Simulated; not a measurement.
# Scatterers in a linear Sb chain

Wanted: T(E), conductance and thermopower of the chain with each of a few defects.

Program: an electronic-structure code. Level of theory: DFT LDA, plane waves, PAW; relaxation of a chain's period, in the first sound run; inputs show where later runs differ. Results are calculated unless marked as measured.

### Step 1. Set-up

The cell holds 1 atom: 1 Sb. Cell: a = 7.500 Å, b = 7.500 Å, c = 2.585 Å, α = 90.0°, β = 90.0°, γ = 90.0°. Vacuum lies along a and b. The structure's axis is c.

Coordinates:

```cif
data_structure
_symmetry_space_group_name_H-M 'P 1'
_symmetry_Int_Tables_number 1
_cell_length_a 7.5000
_cell_length_b 7.5000
_cell_length_c 2.5854
_cell_angle_alpha 90.000
_cell_angle_beta 90.000
_cell_angle_gamma 90.000
_cell_volume 145.43
loop_
_atom_site_label
_atom_site_type_symbol
_atom_site_fract_x
_atom_site_fract_y
_atom_site_fract_z
_atom_site_occupancy
Sb1 Sb 0.50000 0.50000 0.00000 1
```

### Step 2. Relaxation of atoms and period

Band widths follow the bond lengths, so the chain is relaxed first. The atoms and the third cell vector are free; the box across stays fixed as vacuum. Moments are seeded so that a magnetic state can form if it lies lower. A Fermi-Dirac smearing is set since the result may be a metal. The pressure printed is a third of the stress's trace over the whole box, vacuum included; only the stress along the axis is relaxed.

Input file input.yaml:

```yaml
crystal:
  lattice:
    - [7.5, 0.0, 0.0]
    - [0.0, 7.5, 0.0]
    - [0.0, 0.0, 2.5854]
  atoms:
    - { symbol: Sb, position: [0.5, 0.5, 0.0], spin: 0.3 }
magnetization:
  spin_polarized: true
kpoints:
  mp_grid: { grid: [1, 1, 31] }
scf:
  occupations: { method: fermi_dirac, width: 0.05 }
hamiltonian:
  xc: lda
relax:
  cell: { fix: [a, b, alpha, beta, gamma] }
  max_steps: 60
```

The run is started by

```bash
$ dft run input.yaml --threads 4 --pin off --max-ram 8192MiB --backend cpu --events-out ev --progress --plain --runs-dir out
```

Numbers of over 12 decimals in the logs are rounded to 6 here.

What it wrote:

```text
Engine: dft, x86_64-unknown-linux-gnu
Pseudopotentials: kind: paw
Pseudopotential: Sb, paw, valence charge 15, recommended cutoff 420 eV (normal), Sb.paw
Functional definition: SPW92
  exchange = slater_x
  correlation = pw_c
Crystal: 1 atoms, lattice volume = 145.429 Å³
Basis set: ecut = 420 eV, 2857 PW (Γ)
Bands: 12, of which v1, the nominal top of the filled ones, is band 8 counted from 1 (7 counted from 0)
Symmetry: 16 space group operations
Space group: P4/mmm (ITA 123), of the structure as read, at distance tolerance 5.3e-5 Å
Magnetic group: BNS 123.339 (UNI 999), of the structure as read, at distance tolerance 5.3e-5 Å
k-points: 16 of 31
Non-local potential: Sb, projectors of the file, l = 0: 2, l = 1: 2, l = 2: 2, l = 3: 2
PAW form: soft (Blöchl's): semilocal exchange-correlation on the pseudo side does not see the compensation charge
PAW frozen core: Sb, regenerated for the run's functional, and the local potential with it (the file was generated under x = pbe(κ = 0.804, μ = 0.219515), c = pbe(β = 0.066725))
PAW one-centre angular grid: Sb, 590 points (default); XC on 64 Gauss nodes
Initial density: superposition of atomic densities (neutral atoms: chi_scale 0, normalization atom)
Starting moments: Σ|m| = 0.3 μB on 1 of 1 site
Initial wavefunctions: pseudopotential atomic-orbital guess
Functional: x = slater, c = lda
iter 1 solved again at ethr=7.09e-4 eV; its pass at ethr=3.10e-3 eV (dr2=1.06e-1 eV) is discarded
SCF iter   1: F=—  HF=-6334.343706 eV  |F-HF|=—  |Δ(HF+E_count)|=         —  Δρ=8.60e-3 (↑8.60e-3 ↓6.94e-3)  dr2=1.10e-1  dr2_m=6.75e-2  M=0.051 μB ∫|m|=0.051 μB  β_m=0.30  ethr=7.09e-4  ⟨swp⟩=1.1  Hψ=3443  notcnv=0
preconditioner: auto → LDOS  [metal: Δε(μ)=0.077 eV  Ē_g=9.777 eV  σ=0.050 eV  W_gap=0.35  n_scr=12 (ndim 8)  ℏωp=6.9 eV  f_vac=0.630  D(μ)=1.21/eV (n_scr^D=8)]
spin=Collinear: LDOS preconditioning applied to the charge; magnetization (m = ρ↑ − ρ↓) channel mixes plain (no charge-response kernel on spin).
SCF iter   2: F=—  HF=-6334.322337 eV  |F-HF|=—  |Δ(HF+E_count)|=   2.14e-2  Δρ=5.75e-3 (↑5.75e-3 ↓5.14e-3)  dr2=5.23e-2  dr2_m=3.40e-2  M=0.038 μB ∫|m|=0.038 μB  β_m=0.30  ethr=7.09e-4  ⟨swp⟩=1.4  Hψ=401  notcnv=0
SCF iter   3: F=—  HF=-6334.305507 eV  |F-HF|=—  |Δ(HF+E_count)|=   1.68e-2  Δρ=4.02e-3 (↑3.24e-3 ↓4.02e-3)  dr2=4.48e-3  dr2_m=1.70e-2  M=0.030 μB ∫|m|=0.030 μB  β_m=0.30  ethr=3.48e-4  ⟨swp⟩=3.0  Hψ=670  notcnv=0
SCF iter   4: F=—  HF=-6334.305984 eV  |F-HF|=—  |Δ(HF+E_count)|=   4.77e-4  Δρ=2.62e-3 (↑2.62e-3 ↓2.47e-3)  dr2=5.50e-4  dr2_m=8.55e-3  M=0.024 μB ∫|m|=0.024 μB  β_m=0.30  ethr=2.99e-5  ⟨swp⟩=2.5  Hψ=753  notcnv=0
SCF iter   5: F=—  HF=-6334.306524 eV  |F-HF|=—  |Δ(HF+E_count)|=   5.39e-4  Δρ=1.88e-3 (↑1.88e-3 ↓1.72e-3)  dr2=8.98e-5  dr2_m=4.30e-3  M=0.020 μB ∫|m|=0.020 μB  β_m=0.30  ethr=3.67e-6  ⟨swp⟩=2.0  Hψ=479  notcnv=0
SCF iter   6: F=—  HF=-6334.306858 eV  |F-HF|=—  |Δ(HF+E_count)|=   3.35e-4  Δρ=1.28e-3 (↑1.27e-3 ↓1.28e-3)  dr2=7.41e-6  dr2_m=2.16e-3  M=0.016 μB ∫|m|=0.016 μB  β_m=0.30  ethr=5.99e-7  ⟨swp⟩=2.2  Hψ=598  notcnv=0
SCF iter   7: F=—  HF=-6334.307060 eV  |F-HF|=—  |Δ(HF+E_count)|=   2.02e-4  Δρ=9.11e-4 (↑9.00e-4 ↓9.11e-4)  dr2=1.91e-6  dr2_m=1.09e-3  M=0.013 μB ∫|m|=0.013 μB  β_m=0.30  ethr=4.94e-8  ⟨swp⟩=1.8  Hψ=447  notcnv=0
Mixer restart at iter 7: flushing history
spin-set hold released at iteration 7 (site moments contracting): the magnetisation degrees of freedom join the quasi-Newton model from the next iteration; the mixer history was flushed
SCF iter   8: F=—  HF=-6334.307165 eV  |F-HF|=—  |Δ(HF+E_count)|=   1.04e-4  Δρ=6.48e-4 (↑6.42e-4 ↓6.48e-4)  dr2=9.33e-7  dr2_m=5.54e-4  M=0.011 μB ∫|m|=0.011 μB  β_m=0.65  ethr=1.27e-8  ⟨swp⟩=2.2  Hψ=518  notcnv=0
SCF iter   9: F=—  HF=-6334.307301 eV  |F-HF|=—  |Δ(HF+E_count)|=   1.36e-4  Δρ=3.71e-5 (↑3.56e-5 ↓3.71e-5)  dr2=2.95e-8  dr2_m=1.76e-6  M=0.003 μB ∫|m|=0.003 μB  β_m=0.82  ethr=6.67e-10  ⟨swp⟩=3.4  Hψ=1546  notcnv=0
SCF iter  10: F=—  HF=-6334.307305 eV  |F-HF|=—  |Δ(HF+E_count)|=   4.34e-6  Δρ=1.81e-5 (↑1.74e-5 ↓1.81e-5)  dr2=3.50e-9  dr2_m=4.18e-7  M=0.001 μB ∫|m|=0.001 μB  β_m=0.91  ethr=1.96e-10  ⟨swp⟩=4.5  Hψ=1185  notcnv=0
SCF iter  11: F=—  HF=-6334.307306 eV  |F-HF|=—  |Δ(HF+E_count)|=   1.39e-6  Δρ=1.11e-6 (↑1.11e-6 ↓1.11e-6)  dr2=2.67e-9  dr2_m=6.24e-10  M=0.000 μB ∫|m|=0.000 μB  β_m=0.86  ethr=2.33e-11  ⟨swp⟩=4.5  Hψ=1155  notcnv=0
SCF iter  12: F=—  HF=-6334.307306 eV  |F-HF|=—  |Δ(HF+E_count)|=  6.94e-10  Δρ=2.64e-7 (↑2.64e-7 ↓2.63e-7)  dr2=2.08e-10  dr2_m=2.85e-11  M=0.000 μB ∫|m|=0.000 μB  β_m=0.82  ethr=1.78e-11  ⟨swp⟩=3.6  Hψ=1021  notcnv=0
SCF iter  13: F=-6334.307306 eV  HF=-6334.307306 eV  |F-HF|=3.64e-12  |Δ(HF+E_count)|=  3.73e-11  Δρ=5.79e-8 (↑5.79e-8 ↓3.87e-8)  dr2=7.57e-12  dr2_m=1.46e-12  M=0.000 μB ∫|m|=0.000 μB  ethr=1.39e-12  ⟨swp⟩=2.5  Hψ=788  notcnv=0
WARN: the starting moments were not kept: the SCF closed with an absolute magnetisation of 2.2e-6 μB, where they sum to 0.3 μB in size (1 site). That is at most 0.1 of that sum. Measured as dr2_m measures the in/out step, that magnetisation stands 4.5e-13 eV from none, at or under the dr2_threshold of 1.0e-7 eV: it is no larger than a step whose dr2_m would equal this threshold. The system may hold no moment; this SC [...]
SCF 1 converged in 13 iterations: F = -6334.307306 eV  dr2 = 7.57e-12
  greatest PAW one-centre occupation: 0.998 electrons in one spin orbital (limit 2), on the Sb atom at site 0 (counted from 0), in its partial waves of l = 2
relax step   1: F+E_penalty+E_count = -6334.30730628 eV  Δ(F+E_penalty+E_count) = +0.000e0 eV  max|allowed force component| = 0.000e0 eV/Å  Δτ_max = 0.0000 Å  P = +0.870 GPa  Ω = 145.429 Å³  fix = [a, b, alpha, beta, gamma]  reactions: a +0.208, b +0.208 GPa  (13 SCF iters, dr2 threshold 1.00e-7 eV, accepted)
Crystal: 1 atoms, lattice volume = 150.801 Å³
Basis set: ecut = 420 eV, 3009 PW (Γ)
Initial density: handed on by an earlier stage of this run
Starting moments: Σ|m| = 0.3 μB on 1 of 1 site; this step starts from the density that it was given
Initial wavefunctions: those handed on with the density
iter 1 solved again at ethr=1.11e-5 eV; its pass at ethr=3.10e-3 eV (dr2=1.67e-3 eV) is discarded
SCF iter   1: F=—  HF=-6334.329427 eV  |F-HF|=—  |Δ(HF+E_count)|=         —  Δρ=4.52e-4 (↑4.43e-4 ↓4.52e-4)  dr2=1.79e-3  dr2_m=5.79e-5  M=-0.004 μB ∫|m|=0.004 μB  β_m=0.30  ethr=1.11e-5  ⟨swp⟩=2.4  Hψ=3478  notcnv=0
[...]
iter 4 did not close the SCF: its close was put off for a magnetic moment that had not settled (scf_convergence_deferred on its scf_iter line)
SCF iter   4: F=-6334.330234 eV  HF=-6334.330234 eV  |F-HF|=4.91e-10  |Δ(HF+E_count)|=   2.19e-7  Δρ=3.23e-6 (↑3.11e-6 ↓3.23e-6)  dr2=1.63e-8  dr2_m=4.30e-9  M=0.000 μB ∫|m|=0.000 μB  β_m=0.58  ethr=6.67e-10  ⟨swp⟩=4.4  Hψ=1271  notcnv=0
iter 5 did not close the SCF: its close was put off for a magnetic moment that had not settled (scf_convergence_deferred on its scf_iter line)
SCF iter   5: F=-6334.330234 eV  HF=-6334.330234 eV  |F-HF|=1.01e-9  |Δ(HF+E_count)|=   4.52e-9  Δρ=1.15e-6 (↑1.15e-6 ↓1.00e-6)  dr2=9.76e-10  dr2_m=1.09e-9  M=0.000 μB ∫|m|=0.000 μB  β_m=0.79  ethr=1.08e-10  ⟨swp⟩=1.9  Hψ=1206  notcnv=0
iter 6 did not close the SCF: its close was put off for a magnetic moment that had not settled (scf_convergence_deferred on its scf_iter line)
SCF iter   6: F=-6334.330234 eV  HF=-6334.330234 eV  |F-HF|=2.28e-10  |Δ(HF+E_count)|=   2.21e-9  Δρ=3.88e-7 (↑3.58e-7 ↓3.88e-7)  dr2=4.35e-11  dr2_m=1.69e-10  M=0.000 μB ∫|m|=0.000 μB  β_m=0.90  ethr=6.51e-12  ⟨swp⟩=1.0  Hψ=1165  notcnv=0
SCF iter   7: F=-6334.330234 eV  HF=-6334.330234 eV  |F-HF|=1.09e-11  |Δ(HF+E_count)|=  5.44e-10  Δρ=7.44e-8 (↑7.44e-8 ↓6.85e-8)  dr2=2.11e-12  dr2_m=5.85e-12  M=0.000 μB ∫|m|=0.000 μB  ethr=1.00e-12  ⟨swp⟩=1.0  Hψ=1052  notcnv=0
the starting moments were not kept: the SCF closed with an absolute magnetisation of 9.6e-6 μB, where they sum to 0.3 μB in size (1 site). That is at most 0.1 of that sum. Measured as dr2_m measures the in/out step, that magnetisation stands 8.1e-12 eV from none, at or under the dr2_threshold of 1.0e-7 eV: it is no larger than a step whose dr2_m would equal this threshold.
SCF 3 converged in 7 iterations: F = -6334.330234 eV  dr2 = 2.11e-12
relax step   3: F+E_penalty+E_count = -6334.33023356 eV  Δ(F+E_penalty+E_count) = -1.225e-3 eV  max|allowed force component| = 0.000e0 eV/Å  Δτ_max = 0.0000 Å  P = +0.080 GPa  Ω = 150.074 Å³  energy of the carried Pulay correction = -2.435e-4 eV  fix = [a, b, alpha, beta, gamma]  reactions: a +0.209, b +0.209 GPa  (7 SCF iters, dr2 threshold 1.00e-7 eV, accepted)
[...]
relax step   4: F+E_penalty+E_count = -6334.33064773 eV  Δ(F+E_penalty+E_count) = -4.142e-4 eV  max|allowed force component| = 0.000e0 eV/Å  Δτ_max = 0.0000 Å  P = +0.150 GPa  Ω = 149.298 Å³  energy of the carried Pulay correction = -2.033e-4 eV  fix = [a, b, alpha, beta, gamma]  reactions: a +0.209, b +0.209 GPa  (7 SCF iters, dr2 threshold 7.87e-8 eV, accepted)
Initial wavefunctions: pseudopotential atomic-orbital guess (no wavefunctions were taken with the density)
iter 1 solved again at ethr=6.44e-7 eV; its pass at ethr=3.10e-3 eV (dr2=9.66e-5 eV) is discarded
SCF iter   1: F=—  HF=-6334.330838 eV  |F-HF|=—  |Δ(HF+E_count)|=         —  Δρ=8.49e-6 (↑8.49e-6 ↓8.49e-6)  dr2=7.33e-8  dr2_m=3.78e-12  M=0.000 μB ∫|m|=0.000 μB  β_m=0.30  ethr=6.44e-7  ⟨swp⟩=2.9  Hψ=3756  notcnv=0
eigensolver tolerance schedule: the retry pair's looser diagonalisation over-reported the residual by 1317.36 of it (diagonalisation noise at 0.38 of the residual, at the tolerance the schedule requests for it); recorded, not acted on — ethr = c·dr2/N_el stays at c = 1.0e-1
preconditioner: auto → LDOS  [metal: Δε(μ)=0.086 eV  Ē_g=9.355 eV  σ=0.050 eV  W_gap=0.37  n_scr=12 (ndim 8)  ℏωp=6.8 eV  f_vac=0.645  D(μ)=1.65/eV (n_scr^D=8)]
spin=Collinear: LDOS preconditioning applied to the charge; magnetization (m = ρ↑ − ρ↓) channel mixes plain (no charge-response kernel on spin).
SCF iter   2: F=—  HF=-6334.330837 eV  |F-HF|=—  |Δ(HF+E_count)|=   1.38e-6  Δρ=5.82e-6 (↑5.82e-6 ↓5.82e-6)  dr2=3.09e-8  dr2_m=2.60e-12  M=0.000 μB ∫|m|=0.000 μB  β_m=0.58  ethr=4.88e-10  ⟨swp⟩=2.2  Hψ=650  notcnv=0
SCF iter   3: F=—  HF=-6334.330837 eV  |F-HF|=—  |Δ(HF+E_count)|=   4.90e-8  Δρ=6.44e-7 (↑6.44e-7 ↓6.44e-7)  dr2=3.82e-10  dr2_m=6.69e-13  M=0.000 μB ∫|m|=0.000 μB  β_m=0.63  ethr=2.06e-10  ⟨swp⟩=2.0  Hψ=602  notcnv=0
SCF iter   4: F=-6334.330837 eV  HF=-6334.330837 eV  |F-HF|=1.18e-11  |Δ(HF+E_count)|=  8.05e-10  Δρ=8.25e-8 (↑8.00e-8 ↓8.25e-8)  dr2=7.33e-12  dr2_m=2.44e-13  M=0.000 μB ∫|m|=0.000 μB  ethr=1.00e-12  ⟨swp⟩=4.9  Hψ=1792  notcnv=0
the starting moments were not kept: the SCF closed with an absolute magnetisation of 1.6e-6 μB, where they sum to 0.3 μB in size (1 site). That is at most 0.1 of that sum. Measured as dr2_m measures the in/out step, that magnetisation stands 2.2e-13 eV from none, at or under the dr2_threshold of 1.0e-11 eV: it is no larger than a step whose dr2_m would equal this threshold.
SCF 5 converged in 4 iterations: F = -6334.330837 eV  dr2 = 7.33e-12
relax step   5: F+E_penalty+E_count = -6334.33083666 eV  Δ(F+E_penalty+E_count) = -1.889e-4 eV  max|allowed force component| = 0.000e0 eV/Å  Δτ_max = 0.0000 Å  P = +0.149 GPa  Ω = 149.298 Å³  fix = [a, b, alpha, beta, gamma]  reactions: a +0.209, b +0.209 GPa  stress off target by 2.89e-2 GPa on what of the cell is left free  SCF on the basis re-selected at this cell (its energy is not comparable with the rows above)  (4 SCF iters)
basis re-selected at this cell: Δ(F+E_penalty+E_count) = -1.889e-4 eV, ΔP = -0.001 GPa vs the last step (what re-selecting the basis moved, of the pressure what is left beyond the Pulay correction that the steps carried, after the strain that the cell walked since its last selection, with what the two solves' SCF thresholds leave and, on support functions, any second-order correction that the steps lacked; it is no measure of the basis error at this ecutwfc). This SCF's stress stands 2.89e-2 GPa from its target on what of the cell is left free (relax.cell.stress_tol is 5.00e-2 GPa) and its largest allowed force component is 0.00e0 eV/Å (relax.f_tol is 1.00e-2 eV/Å): [rest of the remark cut]
SCF converged after 4 iterations
Magnetization: 0.0000 μB (7.5000 up, 7.5000 down)
Absolute magnetization: 0.0000 μB (∫|ρ↑−ρ↓|, with the PAW one-centre terms)
Spin contamination: 0.0000 ħ² per cell (⟨S²⟩ above its minimum at these occupations)
Per-site moments (μB) at R_I (Å): [(5.926061673712799e-7, 1.094853)]
Free energy (F): -6334.330837 eV
Harris-Foulkes:  -6334.330837 eV  (|F-HF|=1.18e-11)
Internal energy: -6334.318870 eV  (E = F + TS)
E sigma→0 (E₀):  -6334.324853 eV
Entropy (-TS):   -0.011967 eV (-11.967 meV/atom)
Fermi energy:    -2.096022 eV
--- Per-component energies (eV) ---
  E_band       = -340.877140
  E_kinetic    = 207.586653
  E_local      = -3420.927679  (includes V_loc(G=0)·N_el)
  E_nonlocal   = 366.270953
  E_hartree    = 1548.245267
  E_xc         = -136.415941
  E_vxc        = -95.411590  (∫ρ·V_xc dr)
  E_paw        = -4426.377731  (= ΣΔE_a)
  E_vpaw       = -494.886011  (= ΣTr[D̂ρ^β])
  E_aug_tail   = -0.000002  (compensation charges beyond the density's cutoff)
  E_ewald      = -473.259213
  E_core_change = 0.558824  (= ΣΔE_core)
  E_smearing   = -0.011967  (= −TS)
  E_closure    = -0.000000  (closes the sum)
  Σ components = -6334.330837   (vs F -6334.330837, Δ=0.00e0)
--- Forces (eV/Å), atoms counted from 1 ---
  atom   1  Sb     0.00000000     0.00000000     0.00000000
  max |Σ_I F_I| component: 1.14e-28 eV/Å
--- Stress (GPa, compression-positive) ---
        0.208572       0.000000       0.000000
        0.000000       0.208572       0.000000
        0.000000       0.000000       0.028906
  P = ⅓ Tr σ = 0.1487 GPa (1.487 kbar)
--- Relaxed structure (4 steps of the walk, 4 accepted, 1 SCFs on fresh bases) ---
  F+E_penalty+E_count = -6334.33083666 eV   max|allowed force component| = 0.000e0 eV/Å   (the final SCF, on the basis selected at the relaxed cell)
  cell:  # Å, volume = 149.2982 Å³
    - [7.5, 0.0, 0.0]
    - [0.0, 7.5, 0.0]
    - [0.0, 0.0, 2.654190]
  atoms:
    - { symbol: Sb, position: [0.5, 0.5, 0.0] }
```

Run time: 7.6 s. Hardware: 4 threads of Intel Xeon Platinum 8375C at 2.90GHz (Ice Lake), shared host; peak memory 0.45 GiB; 22 s of CPU time.

Relaxation path:

```csv
step,energy less that of the first step (eV),largest force component (eV/Å),pressure (GPa),volume (Å³)
1,0.0000,0.0000,0.87,145.43
2,-0.0217,0.0000,0.02,150.80
3,-0.0229,0.0000,0.08,150.07
4,-0.0233,0.0000,0.15,149.30
5*,-0.0235,0.0000,0.15,149.30
```

Relaxation steps marked * repeat the geometry before them on a plane-wave basis chosen anew for their cell, so energy and pressure can jump there.

```csv
cell as run,before,after,change
c (Å),2.585,2.654,+2.7 %
```

Final coordinates:

```xyz
1
Lattice="7.5000 0.0000 0.0000 0.0000 7.5000 0.0000 0.0000 0.0000 2.6542" Properties=species:S:1:pos:R:3
Sb    3.7500    3.7500    0.0000
```

Numbers from this step:

* energy at zero smearing: -6334.3249 eV
* cell length along the wire: 2.654 Å

The cell's length comes to 2.654 Å with no moment.

(Continued in part 2 of 5.)

[Logs are printed without paths, hosts, clocks, repeated set-up lines and the standing remarks that a program may print on its own settings, such as how far it seeks lower states.]

[Hosts, paths, dates, database ids (printed as entryN), source tags and the programs' standing remarks are cut or masked in the printed files.]
